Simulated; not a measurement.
# Simulated STM of Rh(100)-c(2x2)-N, hollow site, part 2 of 3

Wanted: filled- and empty-state images of Rh(100)-c(2x2)-N, hollow site.

Plane-wave DFT, PBE, built-in PAW (the session's first sound run).

So far, work function, upper face (eV): step 2 (relaxation) 5.43.

## Step 3: Images and spectra

This step: plane-wave DFT, PBE, built-in PAW; Tersoff-Hamann images.

In the Tersoff-Hamann model the current follows the density of the states between the Fermi level and the bias, at the tip's place. That density is a faint tail, so the mesh is dense, empty bands are added and converged tightly, and narrow windows give the spectrum.

Input file input.yaml:

```yaml
crystal:
  lattice:
    - [3.8, 0.0, 0.0]
    - [0.0, 3.8, 0.0]
    - [0.0, 0.0, 23.7527943769]
  atoms:
    - { symbol: Rh, position: [0.0, 0.5, 0.3578526326] }
    - { symbol: Rh, position: [0.5, 0.0, 0.3578526326] }
    - { symbol: Rh, position: [0.0, 0.0, 0.4378432211] }
    - { symbol: Rh, position: [0.5, 0.5, 0.4378432211] }
    - { symbol: Rh, position: [0.0, 0.5, 0.5170146636] }
    - { symbol: Rh, position: [0.5, 0.0, 0.5175013015] }
    - { symbol: Rh, position: [0.0, 0.0, 0.6033722755] }
    - { symbol: Rh, position: [0.5, 0.5, 0.6033722755] }
    - { symbol: "N", position: [0.5, 0.0, 0.6324420235] }
kpoints:
  mp_grid: { grid: [16, 16, 1] }
hamiltonian:
  xc: pbe
scf:
  occupations: { method: fermi_dirac, width: 0.05 }
  convergence: { dr2_threshold: 1.0e-09 }
  n_extra_bands: 20
efield:
  axis: 3
  dipole_correction: true
  ramp_position: 0.97
  ramp_width: 0.06
output:
  band_densities:
    - { e_range: [-0.1, 0] }
    - { e_range: [-0.5, 0] }
    - { e_range: [-1.0, 0] }
    - { e_range: [0, 0.1] }
    - { e_range: [0, 0.5] }
    - { e_range: [0, 1.0] }
    - { e_range: [-2.0, -1.8] }
    - { e_range: [-1.8, -1.6] }
    - { e_range: [-1.6, -1.4] }
    - { e_range: [-1.4, -1.2] }
    - { e_range: [-1.2, -1.0] }
    - { e_range: [-1.0, -0.8] }
    - { e_range: [-0.8, -0.6] }
    - { e_range: [-0.6, -0.4] }
    - { e_range: [-0.4, -0.2] }
    - { e_range: [-0.2, 0.0] }
    - { e_range: [0.0, 0.2] }
    - { e_range: [0.2, 0.4] }
    - { e_range: [0.4, 0.6] }
    - { e_range: [0.6, 0.8] }
    - { e_range: [0.8, 1.0] }
    - { e_range: [1.0, 1.2] }
    - { e_range: [1.2, 1.4] }
    - { e_range: [1.4, 1.6] }
    - { e_range: [1.6, 1.8] }
    - { e_range: [1.8, 2.0] }
  band_residual_tolerance: 0.0001
  dos: { projected: true, e_range: [-5, 4] }
  write_potential: true
  write_density: true
  volumetric_format: npy
```

Launch:

```console
> dft run input.yaml --threads 4 --pin off --max-ram 6144MiB --backend cpu --events-out ev --progress --plain --runs-dir out
```

Numbers of over 12 decimals in the logs are rounded to 6 here.

Output:

```text
[...]
Crystal: 9 atoms, lattice volume = 342.990 Å³
Basis set: ecut = 420 eV, 6703 PW (Γ)
Bands: 91, of which v1, the nominal top of the filled ones, is band 71 counted from 1 (70 counted from 0)
Symmetry: 8 space group operations
[...]
k-points: 45 of 256
[...]
SCF iter   1: F=—  HF=-51603.285291 eV  |F-HF|=—  |Δ(HF+E_count)|=         —  Δρ=9.53e-3  dr2=2.31e0  ethr=1.77e-3  p=-0.023 e·Å  D=-1.22e-2 V/Å  ΔV_dip=0.29 eV  dr2_dipole=7.54e-1  V_vac-E_F(+/−)=5.10/4.81 eV  ⟨swp⟩=7.9  Hψ=18583  notcnv=0  defer=184
[...]
SCF iter  10: F=-51603.231950 eV  HF=-51603.231950 eV  |F-HF|=5.09e-9  |Δ(HF+E_count)|=   1.17e-7  Δρ=5.27e-7  dr2=8.75e-10  ethr=1.00e-12  p=-0.033 e·Å  D=-1.74e-2 V/Å  ΔV_dip=0.41 eV  dr2_dipole=6.08e-11  V_vac-E_F(+/−)=5.44/5.02 eV  ⟨swp⟩=18.7  Hψ=21734  notcnv=0
SCF 1 converged in 10 iterations: F = -51603.231950 eV  dr2 = 8.75e-10
[...]
SCF converged after 10 iterations
Free energy (F): -51603.231950 eV
[...]
Internal energy: -51603.128256 eV  (E = F + TS)
E sigma→0 (E₀):  -51603.180103 eV
Entropy (-TS):   -0.103694 eV (-11.522 meV/atom)
Fermi energy:    3.934263 eV
Dipole field:    D = -0.017411 V/Å  (p = -0.033002 e·Å, saw-weighted, corrected)
Work function:   Φ+ = 5.4363 eV   Φ− = 5.0228 eV
[...]
--- Band table (eV; the first three rows and the last of 45) ---
  k-point 0: bands = [... 67 lower, 4.0758, 4.1517, 4.4470, 4.4470, 4.5169, 4.8278, 4.8688, 4.9919, ... 16 higher]
  k-point 1: bands = [... 67 lower, 4.0418, 4.1337, 4.3396, 4.4158, 4.4838, 4.6475, 4.7806, 4.9140, ... 16 higher]
  k-point 2: bands = [... 67 lower, 3.9947, 4.1039, 4.1920, 4.2160, 4.4601, 4.5118, 4.5603, 4.7303, ... 16 higher]
  k-point 44: bands = [... 67 lower, 3.5100, 3.6602, 4.1332, 4.2123, 4.2709, 4.2709, 4.2995, 5.1959, ... 16 higher]
--- Band densities, each state counted as filled ---
  window                                       electrons  max residual (eV)  cut levels
  e_range: [-0.1, 0]                            1.312500             3.8e-6           0
  e_range: [-0.5, 0]                            6.390625             3.8e-6           0
  e_range: [-1, 0]                             13.390625             3.8e-6           0
  e_range: [0, 0.1]                             1.460938             1.1e-5           0
  e_range: [0, 0.5]                             6.828125             2.6e-5           0
  e_range: [0, 1]                              11.179688             4.9e-5           0
  e_range: [-2, -1.8]                           2.640625             3.0e-6           0
  e_range: [-1.8, -1.6]                         2.578125             3.0e-6           0
  e_range: [-1.6, -1.4]                         3.140625             3.0e-6           0
  e_range: [-1.4, -1.2]                         2.585938             3.0e-6           0
  e_range: [-1.2, -1]                           2.179688             2.8e-6           0
  e_range: [-1, -0.8]                           2.367188             3.0e-6           0
  e_range: [-0.8, -0.6]                         3.312500             3.1e-6           0
  e_range: [-0.6, -0.4]                         2.906250             3.1e-6           0
  e_range: [-0.4, -0.2]                         2.398438             3.0e-6           0
  e_range: [-0.2, 0]                            2.406250             3.8e-6           0
  e_range: [0, 0.2]                             2.851562             2.1e-5           0
  e_range: [0.2, 0.4]                           2.851562             2.6e-5           0
  e_range: [0.4, 0.6]                           2.976562             4.9e-5           0
  e_range: [0.6, 0.8]                           1.812500             4.5e-5           0
  e_range: [0.8, 1]                             0.687500             4.5e-5           0
  e_range: [1, 1.2]                             0.929688             4.3e-5           0
  e_range: [1.2, 1.4]                           0.671875             4.8e-5           0
  e_range: [1.4, 1.6]                           0.695312             4.7e-5           0
  e_range: [1.6, 1.8]                           0.734375             3.4e-5           0
  e_range: [1.8, 2]                             1.234375             3.4e-5           0
```

Wall time 37 s (4 threads of Intel Xeon Platinum 8488C (Sapphire Rapids), shared host); peak memory 1.9 GiB; 2.3 min of CPU time.

Numbers from this step:

* energy at zero smearing: -51603.1801 eV
* work function, upper face: 5.436 eV
* work function, lower face: 5.023 eV
* dipole along the normal: -0.03300 e·Å
* decay constant at -0.1 V: 1.503 Å⁻¹
* decay constant at -0.5 V: 1.529 Å⁻¹
* decay constant at -1 V: 1.496 Å⁻¹
* decay constant at +0.1 V: 1.425 Å⁻¹
* decay constant at +0.5 V: 1.399 Å⁻¹
* decay constant at +1 V: 1.334 Å⁻¹
* step between the vacuum levels: 0.4135 eV

Tip height over the top atom over a1 and a2. Constant current at the density 3.281e-06 e/Å^3, sample bias +1 V.

Values in Å, 12 rows by 16 columns, each cell a mean:
```
3.46 3.46 3.48 3.51 3.55 3.58 3.61 3.62 3.63 3.62 3.60 3.57 3.53 3.50 3.47 3.46
3.45 3.46 3.47 3.50 3.53 3.56 3.58 3.60 3.60 3.59 3.57 3.54 3.51 3.49 3.47 3.45
3.45 3.45 3.46 3.48 3.50 3.52 3.54 3.55 3.56 3.55 3.53 3.51 3.49 3.47 3.46 3.45
3.44 3.45 3.45 3.46 3.47 3.49 3.50 3.51 3.51 3.51 3.49 3.48 3.47 3.45 3.45 3.44
3.44 3.44 3.45 3.45 3.45 3.46 3.47 3.47 3.47 3.47 3.46 3.46 3.45 3.45 3.44 3.44
3.44 3.44 3.44 3.44 3.45 3.45 3.45 3.46 3.46 3.46 3.45 3.45 3.45 3.44 3.44 3.44
3.44 3.44 3.44 3.45 3.45 3.45 3.46 3.46 3.46 3.46 3.46 3.45 3.45 3.44 3.44 3.44
3.44 3.44 3.45 3.45 3.46 3.47 3.48 3.49 3.49 3.48 3.48 3.47 3.46 3.45 3.45 3.44
3.44 3.45 3.45 3.47 3.48 3.50 3.52 3.53 3.53 3.53 3.51 3.49 3.48 3.46 3.45 3.45
3.45 3.45 3.47 3.49 3.51 3.54 3.56 3.57 3.58 3.57 3.55 3.53 3.50 3.48 3.46 3.45
3.45 3.46 3.48 3.51 3.54 3.57 3.59 3.61 3.61 3.60 3.58 3.56 3.52 3.49 3.47 3.46
3.46 3.47 3.48 3.52 3.55 3.58 3.61 3.63 3.63 3.62 3.60 3.57 3.54 3.50 3.48 3.46
```
Columns: a1 from 0 to 0.963; rows upwards: a2 from 0 to 0.963.

Tip height over the top atom over a1 and a2. Constant current at the density 3.436e-07 e/Å^3, sample bias -0.1 V.

Ten even steps from '0' (3.30 Å) to '9' (3.73 Å):
```
223345677899999999877654332
223345567889999998876554332
222344567788999988776544322
222334556778888887765543322
112233456677888877665433221
111223445667777776654432211
111122344556666665544322111
001112234455555555443221110
000011223344444444332211000
000001122333444433322110000
000000112223333332221100000
000000111222233222211100000
000000011222222222211000000
000000011222222222211000000
000000111222233222211100000
000000112223333332221100000
000001122333444433322110000
000011223344444444332211000
001112234455555555443221110
111122344556666665544322111
111223445667777776654432211
112233456677888877665433221
222334556778888887765543322
222344567788999988776544322
223345567889999998876554332
223345677899999999877654332
223345677899999999877654332
```
Columns: a1 from 0 to 0.963; rows upwards: a2 from 0 to 0.963.

Tip height over the top atom over a1 and a2. Constant current at the density 1.496e-06 e/Å^3, sample bias -0.5 V.

Ten even steps from '0' (3.39 Å) to '9' (3.65 Å):
```
223344567889999998876544332
222334567789999998776543322
222334556788899888765543322
222233456678888887665433222
112223445667777776654432221
111122344566677666544322111
111112234455566555443221111
000111223444555544432211100
000011122334444443322111000
000001112233333333221110000
000000112223333332221100000
000000111222222222211100000
000000011222222222211000000
000000011222222222211000000
000000111222222222211100000
000000112223333332221100000
000001112233333333221110000
000011122334444443322111000
000111223444555544432211100
111112234455566555443221111
111122344566677666544322111
112223445667777776654432221
222233456678888887665433222
222334556788899888765543322
222334567789999998776543322
223344567889999998876544332
223344567889999998876544332
```
Columns: a1 from 0 to 0.963; rows upwards: a2 from 0 to 0.963.

Tip height over the top atom over a1 and a2. Constant current at the density 3.672e-06 e/Å^3, sample bias -1 V.

Values in Å, 12 rows by 16 columns, each cell a mean:
```
3.48 3.49 3.50 3.51 3.53 3.55 3.57 3.58 3.58 3.58 3.56 3.54 3.52 3.50 3.49 3.49
3.48 3.48 3.49 3.50 3.52 3.53 3.55 3.56 3.56 3.56 3.54 3.53 3.51 3.49 3.48 3.48
3.47 3.47 3.48 3.49 3.50 3.51 3.53 3.54 3.54 3.53 3.52 3.51 3.49 3.48 3.47 3.47
3.46 3.46 3.46 3.47 3.48 3.49 3.50 3.51 3.51 3.51 3.50 3.49 3.48 3.47 3.46 3.46
3.45 3.46 3.46 3.46 3.47 3.48 3.49 3.49 3.49 3.49 3.48 3.48 3.47 3.46 3.46 3.45
3.45 3.45 3.46 3.46 3.47 3.47 3.48 3.48 3.49 3.48 3.48 3.47 3.46 3.46 3.45 3.45
3.45 3.45 3.46 3.46 3.47 3.48 3.48 3.49 3.49 3.49 3.48 3.47 3.47 3.46 3.45 3.45
3.46 3.46 3.46 3.47 3.48 3.48 3.49 3.50 3.50 3.50 3.49 3.48 3.47 3.46 3.46 3.46
3.46 3.46 3.47 3.48 3.49 3.50 3.51 3.52 3.52 3.52 3.51 3.50 3.48 3.47 3.47 3.46
3.47 3.47 3.48 3.49 3.51 3.52 3.54 3.55 3.55 3.54 3.53 3.52 3.50 3.49 3.48 3.47
3.48 3.48 3.49 3.51 3.52 3.54 3.56 3.57 3.57 3.57 3.55 3.54 3.52 3.50 3.49 3.48
3.49 3.49 3.50 3.51 3.53 3.55 3.57 3.58 3.59 3.58 3.56 3.55 3.53 3.51 3.49 3.49
```
Columns: a1 from 0 to 0.963; rows upwards: a2 from 0 to 0.963.

Density over a1 and a2. Constant height 3.5 Å over the top atom, sample bias -1 V.

Ten even steps from '_' (3.19 × 1e-6 e/Å³) to '@' (4.88 × 1e-6 e/Å³):
```
....::::::--==++**##%%%%@@@@@@@@%%%%##**++==--::::::..
......::::----==++**##%%@@@@@@@@%%##**++==----::::....
......::::::--==++**####%%%%%%%%####**++==--::::::....
........::::----==++****########****++==----::::......
..........::::----==++************++==----::::........
____........::::----==++++++++++++==----::::........__
________......::::----============----::::......______
__________......::::----------------::::......________
____________......::::::--------::::::......__________
______________......::::::::::::::::......____________
________________........::::::::........______________
________________..........::::..........______________
________________........................______________
________________........................______________
________________..........::::..........______________
________________........::::::::........______________
______________......::::::::::::::::......____________
____________......::::::--------::::::......__________
__________......::::----------------::::......________
________......::::----============----::::......______
____........::::----==++++++++++++==----::::........__
..........::::----==++************++==----::::........
........::::----==++****########****++==----::::......
......::::::--==++**####%%%%%%%%####**++==--::::::....
......::::----==++**##%%@@@@@@@@%%##**++==----::::....
....::::::--==++**##%%%%@@@@@@@@%%%%##**++==--::::::..
....::::::--==++**##%%@@@@@@@@@@@@%%##**++==--::::::..
```
Columns: a1 from 0 to 0.963; rows upwards: a2 from 0 to 0.963.

Local density of states 4 A over the top atom against energy, zero at the Fermi level; values in e/(Å³ eV):

```csv
energy (eV),mean over the cell,over N (atom 9),over Rh (atom 7)
-1.90,9.5e-7,1.1e-6,9.2e-7
-1.70,9.6e-7,1.1e-6,9.4e-7
-1.50,8.5e-7,1.2e-6,8.3e-7
-1.30,1.3e-6,1.6e-6,1.3e-6
-1.10,7.6e-7,1.2e-6,7.1e-7
-0.90,8.7e-7,1.1e-6,7.5e-7
-0.70,1.3e-6,1.0e-6,1.4e-6
-0.50,7.3e-7,7.6e-7,7.4e-7
-0.30,4.2e-7,6.0e-7,3.9e-7
-0.10,7.5e-7,1.4e-6,6.1e-7
-0.05,7.5e-7,1.4e-6,6.1e-7
0.05,8.6e-7,1.5e-6,8.4e-7
0.10,7.7e-7,1.2e-6,7.4e-7
0.30,5.6e-7,1.0e-6,4.7e-7
0.50,1.3e-6,2.0e-6,1.1e-6
0.70,7.4e-7,5.7e-7,7.2e-7
0.90,9.1e-7,7.9e-7,8.9e-7
1.10,1.4e-6,5.3e-7,1.4e-6
1.30,9.5e-7,5.3e-7,1.2e-6
1.50,8.9e-7,4.7e-7,1.2e-6
1.70,7.7e-7,2.7e-7,1.2e-6
1.90,1.3e-6,5.2e-7,1.8e-6
```

States from -0.1 to 0 eV. Table of planar mean of the window's density by height over the top atom:

```csv
height over the top atom (Å),planar mean of the window's density (e/Å³)
1.50,1.8e-4
1.75,8.0e-5
2.00,3.7e-5
2.25,1.7e-5
2.50,7.6e-6
2.75,3.5e-6
3.00,1.6e-6
3.25,7.4e-7
3.50,3.4e-7
3.75,1.6e-7
4.00,7.5e-8
4.25,3.6e-8
4.50,1.7e-8
4.75,8.2e-9
5.00,4.0e-9
5.25,2.0e-9
5.50,9.7e-10
5.75,4.9e-10
6.00,2.5e-10
6.25,1.2e-10
6.50,6.4e-11
6.75,3.4e-11
7.00,1.8e-11
```

Projected DOS per atom over height of the atomic layer and energy from the Fermi level. Layers: Rh2 Rh2 Rh2 Rh2 N from below.

Values in states/eV, 22 rows by 5 columns, each cell a mean:
```
0.18 0.18 0.18 0.18 0.21
0.17 0.24 0.17 0.20 0.32
0.19 0.25 0.18 0.14 0.24
0.21 0.23 0.21 0.17 0.29
0.22 0.20 0.22 0.43 0.58
0.24 0.24 0.24 1.05 1.06
0.49 0.29 0.30 0.43 0.53
0.63 0.50 0.56 0.42 0.32
1.94 2.00 1.82 0.91 0.45
1.76 1.76 1.72 1.24 0.35
2.11 1.33 1.32 1.44 0.29
2.74 1.24 1.59 1.60 0.30
1.68 1.18 1.21 1.63 0.29
2.26 1.13 1.45 1.93 0.31
2.11 0.97 1.35 1.90 0.30
1.82 1.46 1.54 1.58 0.28
1.84 2.21 1.99 1.49 0.23
1.13 1.26 1.38 1.03 0.21
1.22 1.09 1.45 1.12 0.42
1.49 1.45 1.71 1.27 0.40
1.06 1.63 1.10 0.85 0.54
0.98 2.21 1.64 0.98 0.76
```
Columns: height of the atomic layer (Å) from 8.5 to 15.0 (not evenly spaced); rows upwards: energy from the Fermi level (eV) from -4.97 to 3.92.

Band density in the ca plane at fractional y = 0.000, with atoms of Rh and N within 0.2 Å of it.

Ten steps, logarithmic in the rise over the least value, from '0' (0.00 Å⁻³) to '9' (0.13 Å⁻³), each cell a mean:
```
00111013688875100136888742100000000000000000
01123332357742122124566431000000000000000000
11346763124422455422233222100000000000000000
12468986311113677632234454210000000000000000
13589998510014788642247786310000000000000000
13578997410014688642246575310000000000000000
12357875212222577531123333100000000000000000
01234542246532233213444321000000000000000000
00112212568764111135777642000000000000000000
00000003799985200147999852100000000000000000
```
Columns run along c (16.0 Å, from fractional 0.28 to 0.95 of the cell), rows up along a (3.8 Å). Atoms in or near the plane, at fractional coordinates: Rh at (0.36, 0.50), Rh at (0.44, 0.00), Rh at (0.52, 0.50), Rh at (0.60, 0.00), N at (0.63, 0.50).

Band density in the ca plane at fractional y = 0.000, with atoms of Rh and N within 0.2 Å of it.

Ten steps, logarithmic in the rise over the least value, from '0' (0.00 Å⁻³) to '9' (0.62 Å⁻³), each cell a mean:
```
00111113678874100136888742000000000000000000
01223332357643222124666531000000000000000000
12346764224322466422333221100000000000000000
12468986311113688631123453200000000000000000
13579997410014688642135675200000000000000000
13578997410014688642135564200000000000000000
12457875212223577521122332100000000000000000
01234543245532344213454321000000000000000000
01122222568763111125777642000000000000000000
00111113799985200136999752100000000000000000
```
Columns run along c (16.0 Å, from fractional 0.28 to 0.95 of the cell), rows up along a (3.8 Å). Atoms in or near the plane, at fractional coordinates: Rh at (0.36, 0.50), Rh at (0.44, 0.00), Rh at (0.52, 0.50), Rh at (0.60, 0.00), N at (0.63, 0.50).

Band density in the ca plane at fractional y = 0.000, with atoms of Rh and N within 0.2 Å of it.

Ten steps, logarithmic in the rise over the least value, from '0' (0.0 Å⁻³) to '9' (1.3 Å⁻³), each cell a mean:
```
01111113578774100136878642000000000000000000
01223332357642222224666431000000000000000000
12346764224323466422233221000000000000000000
12468986311124688641123443100000000000000000
13589998510025788752135565200000000000000000
13578997410024788742124564200000000000000000
12457875312223577531122332100000000000000000
11234543245532344223454321000000000000000000
01122222468753111125777631000000000000000000
01111113688875200136898742100000000000000000
```
Columns run along c (16.0 Å, from fractional 0.28 to 0.95 of the cell), rows up along a (3.8 Å). Atoms in or near the plane, at fractional coordinates: Rh at (0.36, 0.50), Rh at (0.44, 0.00), Rh at (0.52, 0.50), Rh at (0.60, 0.00), N at (0.63, 0.50).

By hand: a state at energy E under a flat barrier decays with κ = 0.512 √(barrier in eV) Å⁻¹. For the window at +0.1 V the mean barrier is 5.44 − (+0.05) = 5.39 eV, so κ = 1.19 Å⁻¹ for states at the zone centre; the fit gives 1.42 Å⁻¹. It is larger, as for states with momentum along the surface, which decay faster.

Over the biases and setpoints the corrugation runs from 0.14 to 0.58 Å.

[end of part 2 of 3]

[Logs are printed without paths, hosts, clocks, repeated set-up lines and the standing remarks that a program may print on its own settings, such as how far it seeks lower states.]

[Hosts, paths, dates, database ids (printed as entryN), source tags and the programs' standing remarks are cut or masked in the printed files.]
